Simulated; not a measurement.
# Phonons of Zn-W-W-Zn stack of (111) layers

The plan: relax Zn-W-W-Zn stack of (111) layers, check its phonons, and, if the lattice is stable, compute its Eliashberg function and ρ(T).

Main program and level: unnamed code; DFT PBEsol, scalar-relativistic, plane waves, PAW; PAW set soft_1.

Most raw output is cut from this account.

## 1. Starting point

The cell holds 4 atoms: 2 Zn and 2 W. Cell: a = 2.815 Å, b = 2.815 Å, c = 17.896 Å, α = 90.0°, β = 90.0°, γ = 120.0°. Vacuum lies along c.

## 2. Rough relaxation

The start is far from rest, so a relaxation with loose thresholds does the first part.

File input.yaml:

```yaml
crystal:
  lattice:
    - [2.81524, 0.0, 0.0]
    - [-1.40762, 2.43807, 0.0]
    - [0.0, 0.0, 17.8959]
  atoms:
    - { symbol: Zn, position: [0.0, 0.0, 0.30733294] }
    - { symbol: W, position: [0.33333333, 0.66666667, 0.43577765] }
    - { symbol: W, position: [0.66666667, 0.33333333, 0.56422235] }
    - { symbol: Zn, position: [0.0, 0.0, 0.69266706] }
  periodic: [true, true, false]
kpoints:
  mp_grid: { grid: [9, 9, 1] }
hamiltonian:
  xc: pbesol
  pseudopotentials: { kind: paw, paw: { folder: soft_1 }, xc_functional: pbe }
scf:
  occupations: { method: gaussian, width: 0.1 }
output:
  forces: true
  stress: true
  eigenvalues: true
relax:
  adjacent_minimum: "off"
  f_tol: 0.05
  max_steps: 80
  cell: { stress_2d_tol: 0.02 }
```

Command:

```
$ dft run input.yaml --threads 4 --pin off --max-ram 12288MiB --backend cpu --events-out ev --progress --plain --runs-dir out
```

The job ended after 28 s (4 threads of Arm Neoverse N1, shared host; peak memory 0.63 GiB).

Relaxation path:

```csv
step,energy less that of the first step (eV),largest force component (eV/Å),volume (Å³)
1,0.0000,0.6322,258.02
2,-0.1525,1.0898,233.80
3,-0.2429,0.1360,241.01
4,-0.2459,0.0355,240.64
5,-0.2462,0.0008,240.23
6*,-0.2438,0.0008,240.23
```

Relaxation steps marked * repeat the geometry before them on a plane-wave basis chosen anew for their cell, so energy and pressure can jump there.

Forces are held to the 12 operations that the run works with; a distortion that breaks them can't arise in this run.

```
cell as run  before  after  change
      a (Å)   2.815  2.716  -3.5 %
      b (Å)   2.815  2.716  -3.5 %
```

The atoms that moved most (Å, along periodic axes as changes of fractional coordinates times the final cell, across vacuum about the mean position):

| atom | dx | dy | dz | length |
| --- | --- | --- | --- | --- |
| Zn4 | 0.000 | 0.000 | 0.102 | 0.102 |
| Zn1 | 0.000 | 0.000 | -0.102 | 0.102 |
| W2 | 0.000 | 0.000 | -0.057 | 0.057 |
| W3 | 0.000 | 0.000 | 0.057 | 0.057 |

Final coordinates:

```cif
data_structure
_symmetry_space_group_name_H-M 'P 1'
_symmetry_Int_Tables_number 1
_cell_length_a 2.7164
_cell_length_b 2.7164
_cell_length_c 37.5918
_cell_angle_alpha 90.000
_cell_angle_beta 90.000
_cell_angle_gamma 120.000
_cell_volume 240.23
loop_
_atom_site_label
_atom_site_type_symbol
_atom_site_fract_x
_atom_site_fract_y
_atom_site_fract_z
_atom_site_occupancy
Zn1 Zn 0.00000 0.00000 0.14360 1
W2 W 0.33333 0.66667 0.20595 1
W3 W 0.66667 0.33333 0.27011 1
Zn4 Zn 0.00000 0.00000 0.33246 1
```

Numbers from this step:

```yaml
metallic_on_mesh: yes
gap_on_the_k_mesh: 0 eV
```

The relaxation ends with a largest force component of 8.1e-4 eV/Å.

## 3. Relaxation

The structure is brought to rest under this functional.

input.yaml, the sections that differ from step 2:

```yaml
crystal:
  lattice:
    - [2.7164491065, 0.0, 0.0]
    - [-1.3582245533, 2.3525139344, 0.0]
    - [0.0, 0.0, 37.5918017562]
  atoms:
    - { symbol: Zn, position: [0.0, 0.0, 0.1435998452] }
    - { symbol: W, position: [0.3333333333, 0.6666666667, 0.2059467078] }
    - { symbol: W, position: [0.6666666667, 0.3333333333, 0.2701118785] }
    - { symbol: Zn, position: [0.0, 0.0, 0.3324587411] }
  periodic: [true, true, false]
kpoints:
  mp_grid: { grid: [12, 12, 1] }
relax:
  adjacent_minimum: "off"
  f_tol: 0.005
  max_steps: 80
  cell: { stress_2d_tol: 0.02 }
# hamiltonian, scf, output: as in step 2
```

Wall time 35 s (4 threads); peak memory 0.67 GiB; 2.3 min of CPU time.

The steps of the relaxation:

```
step  energy less that of the first step (eV)  largest force component (eV/Å)  volume (Å³)
   1                                   0.0000                          0.1504       240.23
   2                                   0.0017                          0.3437       238.87
   3                                  -0.0024                          0.0384       239.75
   4                                  -0.0034                          0.0038       239.10
   5                                  -0.0034                          0.0019       238.98
   6                                  -0.0032                          0.0020       238.98
```

The log counts 1 steps on a newly chosen plane-wave basis, not all of them marked here; energy and pressure can jump at such steps. Relaxation step 2 was tried and not accepted.

```csv
cell as run,before,after,change
a (Å),2.716,2.709,-0.3 %
b (Å),2.716,2.709,-0.3 %
```

The atoms that moved most (Å, along periodic axes as changes of fractional coordinates times the final cell, across vacuum about the mean position):

```csv
atom,dx,dy,dz,length
Zn1,0.000,0.000,-0.024,0.024
Zn4,0.000,0.000,0.024,0.024
```

The relaxed structure:

```xyz
4
Lattice="2.7094 0.0000 0.0000 -1.3547 2.3464 0.0000 0.0000 0.0000 37.5918" Properties=species:S:1:pos:R:3
Zn    0.0000    0.0000    5.3742
W     0.0000    1.5642    7.7455
W     1.3547    0.7821   10.1504
Zn    0.0000    0.0000   12.5217
```

The relaxation ends with a largest force component of 0.0020 eV/Å.

## 4. Tight relaxation

Residual forces and stress shift phonon frequencies, so the cell is relaxed again, with tight thresholds and the mesh and smearing of this input.

input.yaml, the sections that differ from step 3:

```yaml
crystal:
  lattice:
    - [2.7093568023, 0.0, 0.0]
    - [-1.3546784012, 2.3463718187, 0.0]
    - [0.0, 0.0, 37.5918017562]
  atoms:
    - { symbol: Zn, position: [0.0, 0.0, 0.1429632964] }
    - { symbol: W, position: [0.3333333333, 0.6666666667, 0.2060413489] }
    - { symbol: W, position: [0.6666666667, 0.3333333333, 0.2700172374] }
    - { symbol: Zn, position: [0.0, 0.0, 0.3330952899] }
  periodic: [true, true, false]
scf:
  occupations: { method: methfessel_paxton, width: 0.2 }
relax:
  adjacent_minimum: "off"
  f_tol: 0.001
  max_steps: 60
  cell: { stress_2d_tol: 0.002 }
# kpoints, hamiltonian, output: as in step 3
```

Wall time 26 s (4 threads); peak memory 0.67 GiB.

Little changed from the start: no atom moved by 0.005 Å and no cell edge by 0.1 %.

## 5. Phonons by linear response: q 2×2×1, k 6×6×1

Before any scattering is computed, the phonons show whether the structure is a minimum.

File input.yaml:

```yaml
crystal:
  lattice:
    - [2.7094249252, 0.0, 0.0]
    - [-1.3547124626, 2.3464308149, 0.0]
    - [0.0, 0.0, 37.5918017562]
  atoms:
    - { symbol: Zn, position: [0.0, 0.0, 0.1429227196] }
    - { symbol: W, position: [0.3333333333, 0.6666666667, 0.2060193493] }
    - { symbol: W, position: [0.6666666667, 0.3333333333, 0.270039237] }
    - { symbol: Zn, position: [0.0, 0.0, 0.3331358667] }
  periodic: [true, true, false]
kpoints:
  mp_grid: { grid: [6, 6, 1] }
hamiltonian:
  xc: pbesol
  pseudopotentials: { kind: paw, paw: { folder: soft_1 }, xc_functional: pbe }
scf:
  occupations: { method: methfessel_paxton, width: 0.2 }
output:
  eigenvalues: true
phonons:
  method: dfpt
  qmesh: [2, 2, 1]
  temperatures: { t_max: 1000, t_step: 50 }
  qpath:
    path:
      - [0.0, 0.0, 0.0]
      - [0.5, 0.0, 0.0]
      - [0.33333333, 0.33333333, 0.0]
      - [0.0, 0.0, 0.0]
    npoints: 10
```

It took 2.6 min on 4 threads; peak memory 1 GiB; 9.7 min of CPU time.

Numbers from this step:

| Quantity | Value |
| --- | --- |
| share of imaginary modes in the plain interpolation between solved wavevectors | 0.0843 |
| highest frequency, solved or plainly interpolated | 231.6 cm⁻¹ |

Solved on the 2×2×1 mesh alone; all other wavevectors are interpolated. The phonon branches at the labelled points (cm⁻¹):

```csv
point,branch 1,branch 2,branch 3,branch 4,branch 9,branch 10,branch 11,branch 12
Γ,-39,-39,0,0,66,116,131,178
halfway,-78,25,27,87,124,156,166,168
M,-109,46,48,107,151,153,220,232
halfway,-35,58,93,111,149,149,207,212
K,85,85,110,110,157,171,171,174
halfway,-58,44,48,92,126,155,170,176
Γ,-39,-39,0,0,66,116,131,178
```

Lowest modes at the softest wavevector of the mesh. The modes at q = (0.000, 0.500, 0.000) (shares of kinetic energy by element, %) (negative means imaginary):

```csv
mode,frequency (cm⁻¹),Zn %,W %
1,-108.9,1,99
2,46.3,4,96
3,48.4,9,91
4,107.0,96,4
5,107.1,99,1
6,115.4,76,24
```

Displacements in mode 1 (-108.9 cm⁻¹), the largest set to 1, in the home cell:
```
Zn1  0.16  0.00  0.00
W2  -1.00  0.00  0.00
W3  -1.00  0.00  0.00
Zn4 -0.16  0.00  0.00
```

Displacements in mode 3 (48.4 cm⁻¹), the largest set to 1, in the home cell:
```
Zn1  0.00  0.16 -0.50
W2   0.00 -0.18  1.00
W3   0.00 -0.18  1.00
Zn4  0.00 -0.16  0.50
```

Among the solved wavevectors the lowest mode, translations apart, is -109 cm⁻¹, imaginary.

## 6. Lattice stability: q 3×3×1, k 9×9×1

An imaginary mode on so few k-points may come from the sampling, so the phonons are repeated with another q and k mesh.

input.yaml: that of step 5 with these lines changed.

```diff
@@ -12,3 +12,3 @@
 kpoints:
-  mp_grid: { grid: [6, 6, 1] }
+  mp_grid: { grid: [9, 9, 1] }
 hamiltonian:
@@ -22,3 +22,3 @@
   method: dfpt
-  qmesh: [2, 2, 1]
+  qmesh: [3, 3, 1]
   temperatures: { t_max: 1000, t_step: 50 }
```

Elapsed: 7.7 min, on 4 threads; peak memory 1.4 GiB; 30 min of CPU time.

Numbers from this step:

| Item | Value |
| --- | --- |
| share of imaginary modes in the plain interpolation between solved wavevectors | 0.0548 |
| highest frequency, solved or plainly interpolated | 232 cm⁻¹ |

Solved on the 3×3×1 mesh alone; all other wavevectors are interpolated. The phonon branches at the labelled points (cm⁻¹):

```
  point  branch 1  branch 2  branch 3  branch 4  branch 9  branch 10  branch 11  branch 12
      Γ       -41       -41         0         0        68        110        137        179
halfway       -37        27        54        90       138        160        164        190
      M       -73       -30        66       101       157        164        228        232
halfway        47        51        81        86       152        154        207        214
      K        47        47       114       119       157        166        166        174
halfway        36        44        65        94       139        161        171        193
      Γ       -41       -41         0         0        68        110        137        179
```

Lowest modes at the softest wavevector of the mesh. Modes at q = (0.333, -0.333, 0.000), with each element's share of the kinetic energy (negative means imaginary):

| mode | frequency (cm⁻¹) | Zn % | W % |
| --- | --- | --- | --- |
| 1 | -53.5 | 3 | 97 |
| 2 | 12.4 | 4 | 96 |
| 3 | 59.8 | 14 | 86 |
| 4 | 97.3 | 97 | 3 |
| 5 | 98.1 | 96 | 4 |
| 6 | 108.6 | 92 | 8 |

Displacements in mode 1 (-53.5 cm⁻¹), the largest set to 1, in the home cell (x, y, z of the real part, then of the imaginary part):
```
Zn1  0.16  0.28  0.00 -0.03 -0.05  0.00
W2   0.58  1.00  0.00  0.04  0.08  0.00
W3  -0.58 -1.00  0.00  0.04  0.08  0.00
Zn4 -0.16 -0.28  0.00 -0.03 -0.05  0.00
```

Displacements in mode 6 (108.6 cm⁻¹), the largest set to 1, in the home cell (x, y, z of the real part, then of the imaginary part):
```
Zn1  0.23 -0.13 -0.70  0.11 -0.06  0.72
W2   0.09 -0.05 -0.10  0.01 -0.01  0.12
W3  -0.09  0.05  0.10  0.01 -0.01  0.12
Zn4 -0.23  0.14  0.70  0.11 -0.06  0.72
```

The modes has structure finer than the step of the table below, so its rows give means over 10 cm⁻¹, whole bins alone (the curve runs from -82.7 to 248 cm⁻¹). Peaks (cm⁻¹: height): W -26.4: 0.0191, 29.8: 0.0406, 59.0: 0.0471, 92.3: 0.0237, 129.8: 0.0317, 161.0: 0.0374, 198.5: 0.0389; Zn 98.5: 0.0970, 119.4: 0.107, 150.6: 0.0637.

Phonopy on the run's constants, 21x21x1 mesh, Gaussian sigma 2.4 cm⁻¹. Modes against wavenumber; means over each step; values in 1/cm⁻¹/cell:

```csv
wavenumber (cm⁻¹),W,Zn
-70,0.00558,1.9e-4
-60,0.00562,1.9e-4
-50,0.00817,3.4e-4
-40,0.0112,8.8e-4
-30,0.0168,0.00125
-20,0.00621,4.0e-4
-10,0.00688,3.0e-4
0,0.00190,2.6e-4
10,0.00781,8.8e-4
20,0.0136,0.00225
30,0.0368,0.00510
40,0.0354,0.00610
50,0.0242,0.00568
60,0.0417,0.00856
70,0.0282,0.0189
80,0.0130,0.0297
90,0.0195,0.0545
100,0.0163,0.0898
110,0.0182,0.0843
120,0.0219,0.0971
130,0.0285,0.0507
140,0.0142,0.0363
150,0.0162,0.0559
160,0.0302,0.0386
170,0.0102,0.00460
180,0.0243,0.00225
190,0.0344,0.00180
200,0.0358,0.00124
210,0.0303,8.4e-4
220,0.0249,5.6e-4
230,0.0118,2.2e-4
240,2.3e-4,4.0e-6
```

No LO-TO term; unit eigenvectors of the mass-weighted matrix. Modes at Γ, with each element's share of the kinetic energy (negative means imaginary):

```csv
mode,frequency (cm⁻¹),symmetry,Zn %,W %
1,-41.2,Eg,16,84
2,-41.2,Eg,16,84
3,0.0,unnamed,26,74
4,0.0,unnamed,26,74
5,0.0,unnamed,26,74
6,67.0,unnamed,84,16
7,67.0,unnamed,84,16
8,68.1,unnamed,74,26
9,68.1,unnamed,74,26
10,109.5,A1g,85,15
11,136.8,A2u,74,26
12,179.2,A1g,15,85
```

Displacements in mode 2 (-41.2 cm⁻¹), the largest set to 1:
```
Zn1  0.09 -0.74  0.00
W2   0.12 -1.00  0.00
W3  -0.12  1.00  0.00
Zn4 -0.09  0.74  0.00
```

Displacements in mode 8 (68.1 cm⁻¹), the largest set to 1:
```
Zn1 -0.02  1.00  0.00
W2   0.01 -0.36  0.00
W3   0.01 -0.36  0.00
Zn4 -0.02  1.00  0.00
```

Among the solved wavevectors the lowest mode, translations apart, is -53.5 cm⁻¹, imaginary.

## 7. Phonons: Fermi–Dirac smearing of 0.3 eV

The phonons are repeated on the same meshes with a wide Fermi–Dirac smearing, to see whether the soft mode comes from sharp features of the Fermi surface.

input.yaml: that of step 6 with these lines changed.

```diff
@@ -17,3 +17,3 @@
 scf:
-  occupations: { method: methfessel_paxton, width: 0.2 }
+  occupations: { method: fermi_dirac, width: 0.3 }
 output:
```

Elapsed: 8.9 min, on 4 threads; peak memory 1.5 GiB; 34 min of CPU time.

Numbers from this step:

```
share of imaginary modes in the plain interpolation between solved wavevectors : 0.0049
highest frequency, solved or plainly interpolated                              : 225.9 cm⁻¹
```

Solved on the 3×3×1 mesh alone; all other wavevectors are interpolated. Phonon branches along the path, in cm⁻¹:

| point | branch 1 | branch 2 | branch 3 | branch 4 | branch 9 | branch 10 | branch 11 | branch 12 |
| --- | --- | --- | --- | --- | --- | --- | --- | --- |
| Γ | -26 | -26 | 0 | 0 | 70 | 106 | 138 | 185 |
| halfway | 36 | 47 | 53 | 90 | 140 | 158 | 162 | 182 |
| M | 51 | 65 | 81 | 105 | 164 | 169 | 219 | 226 |
| halfway | 75 | 98 | 101 | 107 | 159 | 162 | 207 | 213 |
| K | 83 | 83 | 120 | 123 | 168 | 175 | 181 | 181 |
| halfway | 50 | 68 | 76 | 96 | 144 | 165 | 167 | 184 |
| Γ | -26 | -26 | 0 | 0 | 70 | 106 | 138 | 185 |

Among the solved wavevectors the lowest mode, translations apart, is -26.4 cm⁻¹, imaginary.

Between step 6 and this run (occupations Fermi-Dirac and smearing width 0.3 eV) the value for the highest frequency, solved or plainly interpolated moves from 232 cm⁻¹ to 226 cm⁻¹ (-3 %).

## 8. Results

```yaml
phonon_run_of_the_rows_without_a_label_of_their_own: PBEsol, q 3×3×1, k 9×9×1
softest_mode_on_the_q_mesh: -53.5 cm⁻¹ at q = (0.333, -0.333, 0)
highest_frequency_solved_or_plainly_interpolated: 232 cm⁻¹
```

What this shows: The lattice is dynamically unstable at this level: a mode at q = (0.333, -0.333, 0) is imaginary, 53.5i cm⁻¹, so no harmonic coupling constant or resistivity is defined for this structure. These meshes are coarse, and single modes of a metal can move by tens of cm⁻¹ with the k mesh. The coarser mesh found an imaginary mode at another wavevector, which this mesh lacks. Spin–orbit coupling, left out here, matters for W. The PAW files were made for PBE; under other functionals the run regenerates their frozen core. The structure was built by hand as an ordered model, and its stability against other phases was not tested.

[Logs are printed without paths, hosts, clocks, repeated set-up lines and the standing remarks that a program may print on its own settings, such as how far it seeks lower states.]

[Hosts, paths, dates, database ids (printed as entryN), source tags and the programs' standing remarks are cut or masked in the printed files.]
